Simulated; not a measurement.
# MgS/KF: band offsets and transmission through a thin layer, part 5 of 5

Is the second crystal in MgS/KF a barrier for electrons, for holes, or both? The lead is MgS rock salt(001) and the layer set into it KF rock salt(001), on a common net of side 3.765 Å (+1.8 % and -1.8 % against typed lattice constants near PBE's). Layer spacings come from each crystal relaxed along the normal on that net, and the joins take the mean spacing. The first steps treat the bulk crystals alone. PBEsol has lattice constants of its own, so the true strain differs.

PBEsol DFT, plane waves, PAW files (the session's first sound run).

So far. Step 14 (T(E) with relaxed joins, stack MgS 7 / KF 6, barrier …): At the listed wavevectors the lead's channels close after +0.04 eV and open again at +2.63 eV (grid energies). At +2.83 eV, 0.2 eV over the upper of these grid energies, the mean transmission is 0.94, and at -0.16 eV it is 3.1e-7. In the worse lead the potential repeats within 3.1 meV, which the program lets pass. Step 15 (Band offsets on the relaxed joins): The valence offset is -4.64 eV.

## Step 16: A repeat with changed settings

This step: PBEsol DFT, plane waves, PAW files; ballistic transmission by layer matching, the first crystal as both leads; changed: magnetization = {"spin_polarized": true, "spin_orbit": true}, hamiltonian.pseudopotentials = {"kind": "nc"}.

System of this step: MgS (7) / KF (1). The cell holds 16 atoms: 7 S, 7 Mg, 1 F and 1 K. Cell: a = 3.765 Å, b = 3.765 Å, c = 20.530 Å, α = 90.0°, β = 90.0°, γ = 90.0°. Regions: 0: MgS, 14 atoms (7 S and 7 Mg); 1: KF, 2 atoms (1 F and 1 K). The structure's axis is c.

This run repeats an earlier one, its twin (the barrier run, MgS 7 / KF 1), with three settings changed (hamiltonian.pseudopotentials.kind, magnetization.spin_polarized, magnetization.spin_orbit; files written aside). The setting was drawn as a possible misstep, on purpose. Where the input is shown as a difference, that is against the step before, not the twin.

input.yaml

```yaml
crystal:
  lattice:
    - [3.765, 0.0, 0.0]
    - [0.0, 3.765, 0.0]
    - [0.0, 0.0, 20.5297662356]
  atoms:
    - { symbol: S, position: [0.0, 0.0, 0.0] }
    - { symbol: Mg, position: [0.5, 0.5, 0.0] }
    - { symbol: S, position: [0.5, 0.5, 0.1244194488] }
    - { symbol: Mg, position: [0.0, 0.0, 0.1244194488] }
    - { symbol: S, position: [0.0, 0.0, 0.2488388977] }
    - { symbol: Mg, position: [0.5, 0.5, 0.2488388977] }
    - { symbol: S, position: [0.5, 0.5, 0.3732583465] }
    - { symbol: Mg, position: [0.0, 0.0, 0.3732583465] }
    - { symbol: S, position: [0.0, 0.0, 0.4976777953] }
    - { symbol: Mg, position: [0.5, 0.5, 0.4976777953] }
    - { symbol: S, position: [0.5, 0.5, 0.6220972442] }
    - { symbol: Mg, position: [0.0, 0.0, 0.6220972442] }
    - { symbol: S, position: [0.0, 0.0, 0.746516693] }
    - { symbol: Mg, position: [0.5, 0.5, 0.746516693] }
    - { symbol: F, position: [0.5, 0.5, 0.8732583465] }
    - { symbol: K, position: [0.0, 0.0, 0.8732583465] }
kpoints:
  mp_grid: { grid: [6, 6, 1] }
scf:
  occupations: { method: fixed }
  max_iter: 120
hamiltonian:
  xc: pbesol
  pseudopotentials: { kind: nc }
output:
  eigenvalues: true
  transmission:
    leads: [[6, 8]]
    kpoints: [[0.0, 0.0]]
    e_range: [-1.5, 4.5]
    de: 0.07
  write_potential: true
  write_density: true
  volumetric_format: npy
magnetization:
  spin_polarized: true
  spin_orbit: true
```

Command:

```sh
dft run input.yaml --threads 4 --pin off --max-ram 10240MiB --backend cpu --events-out ev --progress --plain --runs-dir out
```

Numbers of over 12 decimals in the logs are rounded to 6 here.

What it wrote:

```text
Error: 2 input errors — fix all and re-run
  1. inconsistent input (magnetization.spin_orbit, magnetization.noncollinear): true requires noncollinear: true — spin–orbit coupling acts on 2-spinor wavefunctions; set both flags
  2. inconsistent input (magnetization.spin_orbit, hamiltonian.pseudopotentials.kind): true requires a fully-relativistic hamiltonian.pseudopotentials.kind (nc_fr or paw_fr), or kind: all_electron without datasets and paw, which then solves Dirac's equation on LAPW. paw_fr resolves this project's PAW files (source: dft) by j as it reads them
```

The job ended after 0.02 s (4 threads of Arm Neoverse V2, shared host; peak memory 0.031 GiB).

The program refused the input before any cycle.

The program's message: “Error: 2 input errors — fix all and re-run”

The change that led to it: magnetization and hamiltonian.pseudopotentials = {"kind": "nc"}.

## Step 17: A check of the settings

This step: PBEsol DFT, plane waves, PAW files; ballistic transmission by layer matching, the first crystal as both leads; changed: output.transmission.e_range = [-3, 3], output.transmission.de = 0.1.

This run repeats an earlier one, its twin (the barrier run, MgS 7 / KF 1), with two settings changed (output.transmission.e_range, output.transmission.de; files written aside). It is meant to test what the energy window and step decide. Where the input is shown as a difference, that is against the step before, not the twin.

Changes to input.yaml since step 16:

```diff
@@ -29,10 +29,5 @@
   xc: pbesol
-  pseudopotentials: { kind: nc }
 output:
   eigenvalues: true
-  transmission:
-    leads: [[6, 8]]
-    kpoints: [[0.0, 0.0]]
-    e_range: [-1.5, 4.5]
-    de: 0.07
+  transmission: { leads: [[6, 8]], kpoints: [[0.0, 0.0]], e_range: [-3, 3], de: 0.1 }
   write_potential: true
@@ -40,4 +35 @@
   volumetric_format: npy
-magnetization:
-  spin_polarized: true
-  spin_orbit: true
```

What it wrote:

```text
[...]
Crystal: 16 atoms, lattice volume = 291.014 Å³
Basis set: ecut = 420 eV, 5661 PW (Γ)
Bands: 80, of which v1, the nominal top of the filled ones, is band 64 counted from 1 (63 counted from 0)
Symmetry: 16 space group operations
[...]
k-points: 10 of 36
[...]
SCF iter   1: F=—  HF=-21917.214974 eV  |F-HF|=—  |Δ(HF+E_count)|=         —  Δρ=5.60e-3  dr2=1.04e-1  ethr=1.77e-3  ⟨swp⟩=4.8  Hψ=2872  notcnv=0  defer=113
[...]
SCF iter   7: F=-21917.183464 eV  HF=-21917.183464 eV  |F-HF|=3.59e-9  |Δ(HF+E_count)|=   2.92e-7  Δρ=2.54e-6  dr2=4.06e-8  ethr=7.81e-11  ⟨swp⟩=15.6  Hψ=4092  notcnv=0
SCF 1 converged in 7 iterations: F = -21917.183464 eV  dr2 = 4.06e-8
[...]
transmission: 4 of 31 steps passed
transmission: 8 of 31 steps passed
[...]
transmission: 31 of 31 steps passed
SCF converged after 7 iterations
Free energy (F): -21917.183464 eV
[...]
Internal energy: -21917.183464 eV  (E = F + TS)
E sigma→0 (E₀):  -21917.183464 eV
Fermi energy:    5.776741 eV
[...]
--- Band table (eV; the first three rows and the last of 10) ---
  k-point 0: bands = [... 60 lower, 5.4885, 5.5332, 5.7767, 5.7767, 8.2886, 8.7017, 8.9361, 9.6842, ... 12 higher]
  k-point 1: bands = [... 60 lower, 5.4542, 5.4888, 5.4964, 5.7353, 8.9674, 9.3453, 9.4931, 10.2051, ... 12 higher]
  k-point 2: bands = [... 60 lower, 5.2504, 5.4146, 5.4256, 5.5460, 9.7911, 10.1697, 10.1751, 10.4835, ... 12 higher]
  k-point 9: bands = [... 60 lower, 4.1186, 4.2397, 4.2397, 4.7672, 8.1862, 8.7929, 8.8889, 9.3387, ... 12 higher]
--- Transmission ---
  basis      : 121 plane waves across, 31 finite elements along
  points     : 1, as listed
[...]
channels       : 0.000000e0 a spin
[...]
slowest decay  : 0.2244 /Å at (0.0000, 0.0000)
  junction   : crystal 0 to crystal 0, 8.24 to 26.22 Å
    transmission   : 0.000000e0 a spin
[...]
```

Run time: 6.2 s. Hardware: 4 threads; peak memory 0.84 GiB; 24 s of CPU time.

This step gave:

```
free energy                      : -21917.1835 eV
Fermi energy                     : 5.777 eV
gap on the k-mesh                : 2.409 eV
potential step in the lower lead : 4.4 meV
```

One spin. The transmission, mean over the listed wavevectors by energy, zero at the highest filled level on the SCF mesh:

| energy (eV) | transmission, mean over the listed wavevectors |
| --- | --- |
| -3.00 | 0.338 |
| -2.80 | 0.388 |
| -2.60 | 0.441 |
| -2.40 | 0.495 |
| -2.20 | 0.548 |
| -2.00 | 0.599 |
| -1.80 | 0.644 |
| -1.60 | 0.762 |
| -1.30 | 0.821 |
| -1.10 | 0.806 |
| -0.90 | 0.770 |
| -0.70 | 0.705 |
| -0.50 | 0.592 |
| -0.30 | 0.388 |
| -0.10 | 0.0229 |
| 0.00 | 0.01000 |
| 0.10 | 0 |
| 0.30 | 0 |
| 0.50 | 0 |
| 0.70 | 0 |
| 0.90 | 0 |
| 1.10 | 0 |
| 1.30 | 0 |
| 1.60 | 0 |
| 1.80 | 0 |
| 2.00 | 0 |
| 2.20 | 0 |
| 2.40 | 0 |
| 2.60 | 0.380 |
| 2.80 | 0.477 |
| 3.00 | 0.583 |

The mean transmission between -1.50 and +2.98 eV (each run's own grid, so a coarse step samples sharp features differently) is 0.254 against 0.251 in the twin: a change of +1 %.

## Step 18: Summary of results

- valence-band offset (barrier less lead): -2.59 eV
- conduction-band offset (barrier less lead): 1.06 eV
- valence-band offset, relaxed joins: -4.64 eV
- conduction-band offset, relaxed joins: -0.990 eV

What this shows: On joins as laid the valence offset is -2.59 eV and the conduction offset +1.06 eV. The second crystal's gap straddles the lead's (type I), so it is a barrier for electrons and for holes. Relaxing the joins moves the cell's gap from 2.62 to 1.83 eV. The offsets join the lowest edges, whatever their valley, so carriers of one wavevector can meet a higher barrier. On relaxed joins the offsets are -4.64 and -0.99 eV, which changes the type of alignment. A semilocal functional narrows gaps, and that error enters the offsets. The transmission is the mean over the listed wavevectors alone, without spin-orbit coupling.

[Logs are printed without paths, hosts, clocks, repeated set-up lines and the standing remarks that a program may print on its own settings, such as how far it seeks lower states.]

[Hosts, paths, dates, database ids (printed as entryN), source tags and the programs' standing remarks are cut or masked in the printed files.]
